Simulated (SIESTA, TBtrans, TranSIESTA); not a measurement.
# Sb chain with one bond drawn out by 2.0 Å: electron transport

Wanted: T(E) and the current-voltage curve of Sb chain with one bond drawn out by 2.0 Å. The current runs along the third cell vector; the first and last atoms are layers of the leads.

Main program and level: SIESTA 5.4.2, TranSIESTA 5.4.2 and TBtrans 5.4.2; PBEsol, numerical atomic orbitals (SZP), PseudoDojo norm-conserving files converted to PSML; Green functions with half-infinite leads, in the first sound run; inputs show where later runs differ.

## 1. The structure

The cell holds 10 atoms: 10 Sb. Its edges and angles: a = 9.000 Å, b = 9.000 Å, c = 29.500 Å, α = 90.0°, β = 90.0°, γ = 90.0°. Regions: left electrode layer, 3 atoms (3 Sb); scattering region, 4 atoms (4 Sb); right electrode layer, 3 atoms (3 Sb). Vacuum lies along a and b. The structure's axis is c.

Structure file:

```cif
data_structure
_symmetry_space_group_name_H-M 'P 1'
_symmetry_Int_Tables_number 1
_cell_length_a 9.0000
_cell_length_b 9.0000
_cell_length_c 29.5000
_cell_angle_alpha 90.000
_cell_angle_beta 90.000
_cell_angle_gamma 90.000
_cell_volume 2389.50
loop_
_atom_site_label
_atom_site_type_symbol
_atom_site_fract_x
_atom_site_fract_y
_atom_site_fract_z
_atom_site_occupancy
Sb1 Sb 0.50000 0.50000 0.04661 1
Sb2 Sb 0.50000 0.50000 0.13983 1
Sb3 Sb 0.50000 0.50000 0.23305 1
Sb4 Sb 0.50000 0.50000 0.32627 1
Sb5 Sb 0.50000 0.50000 0.41949 1
Sb6 Sb 0.50000 0.50000 0.58051 1
Sb7 Sb 0.50000 0.50000 0.67373 1
Sb8 Sb 0.50000 0.50000 0.76695 1
Sb9 Sb 0.50000 0.50000 0.86017 1
Sb10 Sb 0.50000 0.50000 0.95339 1
```

## 2. The electrode

The half-infinite leads enter through self-energies, which come from the Hamiltonian of one bulk principal layer. This run also gives the lead's Fermi level, to which the junction is matched.

ELEC.fdf

```
SystemLabel ELEC
NumberOfAtoms 3
NumberOfSpecies 1
%block ChemicalSpeciesLabel
  1 51 Sb
%endblock ChemicalSpeciesLabel
LatticeConstant 1.0 Ang
%block LatticeVectors
  9.000000 0.000000 0.000000
  0.000000 9.000000 0.000000
  0.000000 0.000000 8.250000
%endblock LatticeVectors
AtomicCoordinatesFormat Ang
%block AtomicCoordinatesAndAtomicSpecies
  4.500000 4.500000 1.375000 1
  4.500000 4.500000 4.125000 1
  4.500000 4.500000 6.875000 1
%endblock AtomicCoordinatesAndAtomicSpecies
XC.Functional GGA
XC.Authors PBEsol
PAO.BasisSize SZP
PAO.EnergyShift 0.01 Ry
PAO.SplitNorm 0.15
Mesh.Cutoff 250 Ry
ElectronicTemperature 300 K
Spin non-polarized
MaxSCFIterations 200
SCF.MustConverge true
SCF.DM.Tolerance 0.0001
SCF.H.Tolerance 0.001 eV
SCF.Mixer.Method Pulay
SCF.Mixer.Weight 0.1
SCF.Mixer.History 10
WriteMullikenPop 1
%block kgrid.MonkhorstPack
  1 0 0 0.0
  0 1 0 0.0
  0 0 38 0.0
%endblock kgrid.MonkhorstPack
Diag.ParallelOverK true
TS.HS.Save true
TS.DE.Save true
```

Command:

```bash
$ OMP_NUM_THREADS=1 mpirun -n 2 siesta ELEC.fdf > main.lead.out
```

Log:

```text
[set-up: chosen lines alone; mixer, timer, moment and ruler lines and repeats of a warning are left out throughout]
                           *  WELCOME TO SIESTA  *
reinit: Reading from file ELEC.fdf
reinit: System Label: ELEC
Semicore shell(s) with 10 electrons included in the valence for Sb
%block PAO.Basis                 # Define Basis set
# WARNING: This information might be incomplete!
Sb                    4                    # Species label, number of l-shells
 n=5   0   1                         # n, l, Nzeta
   5.296
   1.000
 n=5   1   1                         # n, l, Nzeta
   6.776
   1.000
 n=4   2   1                         # n, l, Nzeta
   3.101
   1.000
 n=5   2   1                         # n, l, Nzeta
   6.776
   1.000
%endblock PAO.Basis
siesta: System type = chain
initatomlists: Number of atoms, orbitals, and projectors:      3    42    54
redata: Spin configuration                          = none
redata: Mesh Cutoff                                 =   250.0000 Ry
redata: Max. number of SCF Iter                     =      200
Total number of electrons:    45.000000
siesta: k-grid: Number of k-points = 20
Attempting to read DM from file... Failed...
InitMesh: MESH = 90 x 90 x 80 = 648000
InitMesh: Mesh cutoff (required, used) =   250.000   259.881 Ry
[...]
iscf     Eharris(eV)        E_KS(eV)     FreeEng(eV)     dDmax    Ef(eV) dHmax(eV)
   scf:    1    -7405.121782    -7402.051988    -7402.058664  0.526132 -3.707059  3.204112
   scf:    2    -7402.128005    -7402.090288    -7402.096941  0.009243 -3.809506  2.802207
   scf:    3    -7402.276067    -7402.191111    -7402.197950  0.049099 -4.475090  0.134925
   scf:    4    -7402.191097    -7402.191154    -7402.197990  0.004269 -4.522051  0.050782
   scf:    5    -7402.191379    -7402.191283    -7402.198137  0.002141 -4.511936  0.012651
   scf:    6    -7402.191296    -7402.191290    -7402.198135  0.000535 -4.506458  0.010236
   scf:    7    -7402.191279    -7402.191285    -7402.198139  0.000441 -4.510900  0.006615
   scf:    8    -7402.191287    -7402.191286    -7402.198140  0.000075 -4.510032  0.000495
SCF Convergence by DM+H criterion
max |DM_out - DM_in|         :     0.0000749948
max |H_out - H_in|      (eV) :     0.0004947940
SCF cycle converged after 8 iterations
[...]
siesta: E_KS(eV) =            -7402.1913
[...]
Max    0.001459    constrained
[...]
siesta: Final energy (eV):
siesta:  Band Struct. =   -1126.959619
siesta:       Kinetic =    4337.310405
siesta:       Hartree =    4797.154200
siesta:         Edftu =       0.000000
siesta:       Eso     =       0.000000
siesta:    Ext. field =       0.000000
siesta:         Exch. =   -1719.981116
siesta:         Corr. =    -112.561864
siesta:     Bulk bias =       0.000000
siesta:   Exch.-corr. =   -1832.542980
siesta:  Ion-electron =  -13935.890840
siesta:       Ion-ion =    -768.222070
siesta:       Ekinion =       0.000000
siesta: D3 dispersion =       0.000000
siesta:         Total =   -7402.191286
siesta:         Fermi =      -4.510032
[...]
WARNING: BASIS_ENTHALPY and BASIS_HARRIS_ENTHALPY files are deprecated. They will be removed in future releases.
[...]
Mulliken Atomic Populations:
Atom #   charge [q] valence [e]  Species
     1    -0.000000   15.000000  Sb
     2     0.000001   14.999999  Sb
     3    -0.000000   15.000000  Sb
--------------------
 Total    -0.000000
[...]
Job completed
Job completed
```

The job ended after 4.2 s (2 MPI ranks of Arm Neoverse V1, shared host; peak memory 0.38 GiB).

Numbers from this step:

```
free energy                                    : -7402.1981 eV
Fermi energy                                   : -4.510 eV
orbitals                                       : 42
largest coupling past the next principal layer : 0 eV
```

SIESTA lists orbital radii in bohr. The longest on the lead's atoms, 6.78 bohr, is 3.59 Å, so two such orbitals overlap up to 7.17 Å; the nearest atoms of layers two apart are 11.00 Å apart. The projectors of the pseudopotentials let the Hamiltonian reach a little farther than the overlap.

A principal layer may touch only the next one. The stored Hamiltonian has no element past the next layer.

## 3. The junction at zero bias

This step: PBEsol, numerical atomic orbitals (SZP), PseudoDojo norm-conserving files converted to PSML; open system by non-equilibrium Green functions (TranSIESTA 5.4.2).

The scattering region is made self-consistent with the leads attached; the density comes from a contour in the complex plane, and the charge is free to flow in or out.

DEV.fdf

```
SystemLabel DEV
NumberOfAtoms 10
NumberOfSpecies 1
%block ChemicalSpeciesLabel
  1 51 Sb
%endblock ChemicalSpeciesLabel
LatticeConstant 1.0 Ang
%block LatticeVectors
  9.000000 0.000000 0.000000
  0.000000 9.000000 0.000000
  0.000000 0.000000 29.500000
%endblock LatticeVectors
AtomicCoordinatesFormat Ang
%block AtomicCoordinatesAndAtomicSpecies
  4.500000 4.500000 1.375000 1
  4.500000 4.500000 4.125000 1
  4.500000 4.500000 6.875000 1
  4.500000 4.500000 9.625000 1
  4.500000 4.500000 12.375000 1
  4.500000 4.500000 17.125000 1
  4.500000 4.500000 19.875000 1
  4.500000 4.500000 22.625000 1
  4.500000 4.500000 25.375000 1
  4.500000 4.500000 28.125000 1
%endblock AtomicCoordinatesAndAtomicSpecies
XC.Functional GGA
XC.Authors PBEsol
PAO.BasisSize SZP
PAO.EnergyShift 0.01 Ry
PAO.SplitNorm 0.15
Mesh.Cutoff 250 Ry
ElectronicTemperature 300 K
Spin non-polarized
MaxSCFIterations 200
SCF.MustConverge true
SCF.DM.Tolerance 0.002
SCF.H.Tolerance 0.03 eV
TS.SCF.DM.Tolerance 0.0001
TS.SCF.H.Tolerance 2.205e-04 Ry
SCF.Mixer.Method Pulay
SCF.Mixer.Weight 0.1
SCF.Mixer.History 10
WriteMullikenPop 1
%block kgrid.MonkhorstPack
  1 0 0 0.0
  0 1 0 0.0
  0 0 6 0.0
%endblock kgrid.MonkhorstPack
%block TS.Elecs
  Left
  Right
%endblock TS.Elecs
%block TS.Elec.Left
  HS ELEC.TSHS
  DM-init bulk
  chemical-potential Left
  semi-inf-direction -A3
  electrode-position 1
  bulk true
  Eta 0.0001 eV
  Out-of-core true
  tbt.Out-of-core false
%endblock TS.Elec.Left
%block TS.Elec.Right
  HS ELEC.TSHS
  DM-init bulk
  chemical-potential Right
  semi-inf-direction +A3
  electrode-position end -1
  bulk true
  Eta 0.0001 eV
  Out-of-core true
  tbt.Out-of-core false
%endblock TS.Elec.Right
%block TS.ChemPots
  Left
  Right
%endblock TS.ChemPots
%block TS.ChemPot.Left
  mu V/2
  contour.eq
    begin
      C-Left
      T-Left
    end
%endblock TS.ChemPot.Left
%block TS.Contour.C-Left
  part circle
  from -50.0 eV + V/2 to -10 kT + V/2
  points 25
  method g-legendre
%endblock TS.Contour.C-Left
%block TS.Contour.T-Left
  part tail
  from prev to inf
  points 10
  method g-fermi
%endblock TS.Contour.T-Left
%block TS.ChemPot.Right
  mu -V/2
  contour.eq
    begin
      C-Right
      T-Right
    end
%endblock TS.ChemPot.Right
%block TS.Contour.C-Right
  part circle
  from -50.0 eV - V/2 to -10 kT - V/2
  points 25
  method g-legendre
%endblock TS.Contour.C-Right
%block TS.Contour.T-Right
  part tail
  from prev to inf
  points 10
  method g-fermi
%endblock TS.Contour.T-Right
TS.Elecs.Neglect.Principal true
TS.Contours.Eq.Pole 2.5 eV
%block TS.Contours.nEq
  neq
%endblock TS.Contours.nEq
%block TS.Contour.nEq.neq
  part line
  from -|V|/2 - 5 kT to |V|/2 + 5 kT
  delta 0.02 eV
  method mid-rule
%endblock TS.Contour.nEq.neq
SaveElectrostaticPotential true
DM.UseSaveDM true
SolutionMethod transiesta
TS.Voltage 0 eV
TS.SCF.dQ.Converge false
TS.Contours.nEq.Eta 0.005 eV
```

Command:

```bash
$ OMP_NUM_THREADS=1 mpirun -n 2 siesta DEV.fdf > main.scf0.out
```

Log:

```text
[set-up: chosen lines alone; mixer, timer, moment and ruler lines and repeats of a warning are left out throughout]
                           *  WELCOME TO SIESTA  *
reinit: Reading from file DEV.fdf
reinit: System Label: DEV
Semicore shell(s) with 10 electrons included in the valence for Sb
# WARNING: This information might be incomplete!
siesta: System type = chain
initatomlists: Number of atoms, orbitals, and projectors:     10   140   180
redata: Spin configuration                          = none
redata: Mesh Cutoff                                 =   250.0000 Ry
redata: Max. number of SCF Iter                     =      200
Total number of electrons:   150.000000
siesta: k-grid: Number of k-points = 4
ts: Voltage                                         =    0.0000 Volts
ts: Electronic temperature                          =  300.000000 K
ts: Solution method                                 =    BTD
ts:           >> Electrodes <<
ts: >> Left
ts:   Semi-infinite direction for electrode         = negative wrt. E3
ts:   Chemical shift                                =    0.000000 eV
ts:   Electronic temperature                        =  300.000000 K
ts:   Bulk H, S in electrode region                 =    T
ts: >> Right
ts:   Semi-infinite direction for electrode         = positive wrt. E3
ts:   Chemical shift                                =    0.000000 eV
ts:   Electronic temperature                        =  300.000000 K
ts:   Bulk H, S in electrode region                 =    T
ts:            >> Residual contour <<
ts:    Number of poles                              =   16
ts:          >> Equilibrium contour <<
 Left principal cell is perfect!
 Right principal cell is perfect!
Attempting to read DM, EDM from TSDE file... Failed...
Attempting to read DM from file... Failed...
transiesta: Initialization run using siesta
InitMesh: MESH = 90 x 90 x 288 = 2332800
InitMesh: Mesh cutoff (required, used) =   250.000   263.416 Ry
[...]
iscf     Eharris(eV)        E_KS(eV)     FreeEng(eV)     dDmax    Ef(eV) dHmax(eV)
   scf:    1   -24684.245357   -24672.233316   -24672.314845  0.662243 -3.777222  3.686945
   scf:    2   -24672.428715   -24672.370956   -24672.449287  0.027478 -3.900814  2.847049
   scf:    3   -24671.787885   -24672.282500   -24672.355164  0.061111 -3.982064  4.547159
   scf:    4   -24672.734196   -24672.669460   -24672.738668  0.062413 -4.457906  0.521999
   scf:    5   -24672.689736   -24672.684158   -24672.753364  0.008747 -4.574110  0.097620
   scf:    6   -24672.687133   -24672.686213   -24672.755446  0.004963 -4.563758  0.026894
   scf:    7   -24672.686580   -24672.686444   -24672.755684  0.001170 -4.563638  0.047301
   scf:    8   -24672.686765   -24672.686663   -24672.755894  0.001896 -4.567763  0.010291
SCF Convergence by DM+H criterion
max |DM_out - DM_in|         :     0.0018963982
max |H_out - H_in|      (eV) :     0.0102905172
SCF cycle converged after 8 iterations
[...]
*  WELCOME TO TRANSIESTA  *
[...]
transiesta: Initializing bulk DM in electrodes.
[...]
transiesta: Charge distribution, target =    150.00000
Total charge                  [Q]  :    149.87842
Device                        [D]  :     59.16280
Left                          [E1] :    44.13194
Left                 / device [C1] :     0.79184
Right                         [E2] :    44.13194
Right                / device [C2] :     0.79184
Other                         [O]  :      0.86806
Excess charge                [dQ]  : -1.21582E-01
ts-q:         D        E1        C1        E2        C2         dQ
ts-q:    58.936    44.132     0.803    44.132     0.803 -0.326E+00
[...]
iscf     Eharris(eV)        E_KS(eV)     FreeEng(eV)     dDmax    Ef(eV) dHmax(eV)
ts-scf:    1   -30218.885376   -30219.721528   -30219.721528  0.073417 -4.567763  1.327199
ts-q:    59.369    44.132     0.834    44.132     0.834  0.169E+00
ts-scf:    2   -30224.123185   -30222.193598   -30222.193598  0.073337 -4.567763  2.092155
ts-q:    59.076    44.132     0.823    44.132     0.823 -0.147E+00
ts-scf:    3   -30219.174921   -30220.843971   -30220.843971  0.064929 -4.567763  0.576526
ts-q:    59.147    44.132     0.831    44.132     0.831 -0.589E-01
ts-scf:    4   -30221.851650   -30221.345561   -30221.345561  0.012511 -4.567763  0.171176
ts-q:    59.123    44.132     0.841    44.132     0.841 -0.626E-01
ts-scf:    5   -30221.601259   -30221.474344   -30221.474344  0.005680 -4.567763  0.054240
ts-q:    59.132    44.132     0.839    44.132     0.839 -0.589E-01
ts-scf:    6   -30221.421865   -30221.448294   -30221.448294  0.004075 -4.567763  0.095057
ts-q:    59.130    44.132     0.839    44.132     0.839 -0.598E-01
ts-scf:    7   -30221.462076   -30221.455332   -30221.455332  0.001444 -4.567763  0.048563
ts-q:    59.125    44.132     0.839    44.132     0.839 -0.647E-01
ts-scf:    8   -30221.418770   -30221.437619   -30221.437619  0.001322 -4.567763  0.020641
ts-q:    59.127    44.132     0.839    44.132     0.839 -0.621E-01
ts-scf:    9   -30221.462050   -30221.449589   -30221.449589  0.000547 -4.567763  0.003576
ts-q:    59.127    44.132     0.840    44.132     0.840 -0.615E-01
ts-scf:   10   -30221.458226   -30221.453860   -30221.453860  0.000224 -4.567763  0.002706
ts-q:    59.127    44.132     0.840    44.132     0.840 -0.616E-01
ts-scf:   11   -30221.453476   -30221.453671   -30221.453671  0.000005 -4.567763  0.002873
SCF Convergence by DM+H criterion
max |DM_out - DM_in|         :     0.0000048950
max |H_out - H_in|      (eV) :     0.0028725844
     Q(TS) - Q(dev)          :    -0.0615795037
SCF cycle converged after 11 iterations
[...]
siesta: E_KS(eV) =           -24672.6674
[...]
Max    1.595616    constrained
[...]
Max    1.595616    constrained
[...]
transiesta: Charge distribution, target =    150.00000
Total charge                  [Q]  :    149.93842
Device                        [D]  :     59.12746
Left                          [E1] :    44.13194
Left                 / device [C1] :     0.83951
Right                         [E2] :    44.13194
Right                / device [C2] :     0.83951
Other                         [O]  :      0.86806
Excess charge                [dQ]  : -6.15795E-02
[...]
siesta: Final energy (eV):
siesta:  Band Struct. =   -3760.970851
siesta:       Kinetic =   14459.196856
siesta:       Hartree =   15963.998479
siesta:         Edftu =       0.000000
siesta:       Eso     =       0.000000
siesta:    Ext. field =       0.000000
siesta:         Exch. =   -5732.663902
siesta:         Corr. =    -374.682085
siesta:     Bulk bias =       0.000000
siesta:   Exch.-corr. =   -6107.345987
siesta:  Ion-electron =  -46407.488002
siesta:       Ion-ion =   -2581.028738
siesta:       Ekinion =       0.000000
siesta: D3 dispersion =       0.000000
siesta:         Total =  -24672.667392
ts:         E-dN  =       0.000000
ts:     Band Stru =   -1504.009160
ts:       Kinetic =    5789.605845
ts:      Ion-elec =  -43286.683270
ts:         Total =  -30221.453671
siesta:         Fermi =      -4.567763
siesta: Atomic forces (eV/Ang):
siesta:      1    0.000000    0.000000    0.014350
siesta:      2    0.000000    0.000000    0.093735
siesta:      3   -0.000000   -0.000000   -0.335605
siesta:      4   -0.000000    0.000000    1.595616
siesta:      5    0.000000   -0.000000   -1.042028
siesta:      6   -0.000000   -0.000000    1.042027
siesta:      7    0.000000    0.000000   -1.595615
siesta:      8    0.000000   -0.000000    0.335605
siesta:      9   -0.000000   -0.000000   -0.093734
siesta:     10   -0.000000    0.000000   -0.014350
siesta: ----------------------------------------
siesta:    Tot   -0.000000    0.000000    0.000000
[...]
WARNING: BASIS_ENTHALPY and BASIS_HARRIS_ENTHALPY files are deprecated. They will be removed in future releases.
[...]
Mulliken Atomic Populations:
Atom #   charge [q] valence [e]  Species
     1    -0.000000   15.000000  Sb
     2    -0.000484   15.000484  Sb
     3     0.014757   14.985243  Sb
     4    -0.013298   15.013298  Sb
     5     0.029815   14.970185  Sb
     6     0.029815   14.970185  Sb
     7    -0.013298   15.013298  Sb
     8     0.014757   14.985243  Sb
     9    -0.000484   15.000484  Sb
    10    -0.000000   15.000000  Sb
--------------------
 Total     0.061580
[...]
dhscf: Vacuum level (max, mean) =    0.052537   -0.098768 eV
[...]
Job completed
Job completed
```

Run time: 24 s. Hardware: 2 MPI ranks; peak memory 0.63 GiB.

This step gave:

| Property | Result |
| --- | --- |
| orbitals | 140 |
| excess charge of the open region | -0.0616 e |

The open region is not held to a fixed charge; it ends 0.062 electron under neutrality, which can shift levels. The largest force on an atom between the electrode layers and over 3 Å from them is 1.0 eV/Å, so this geometry lies well off its minimum at this level.

(Part 1 of 5 ends here.)

[Logs are printed without paths, hosts, clocks, repeated set-up lines and the standing remarks that a program may print on its own settings, such as how far it seeks lower states.]

[Hosts, paths, dates, database ids (printed as entryN), source tags and the programs' standing remarks are cut or masked in the printed files.]

[The hand estimate by Mott's formula is printed only where it lies within 25 % of the full integral.]
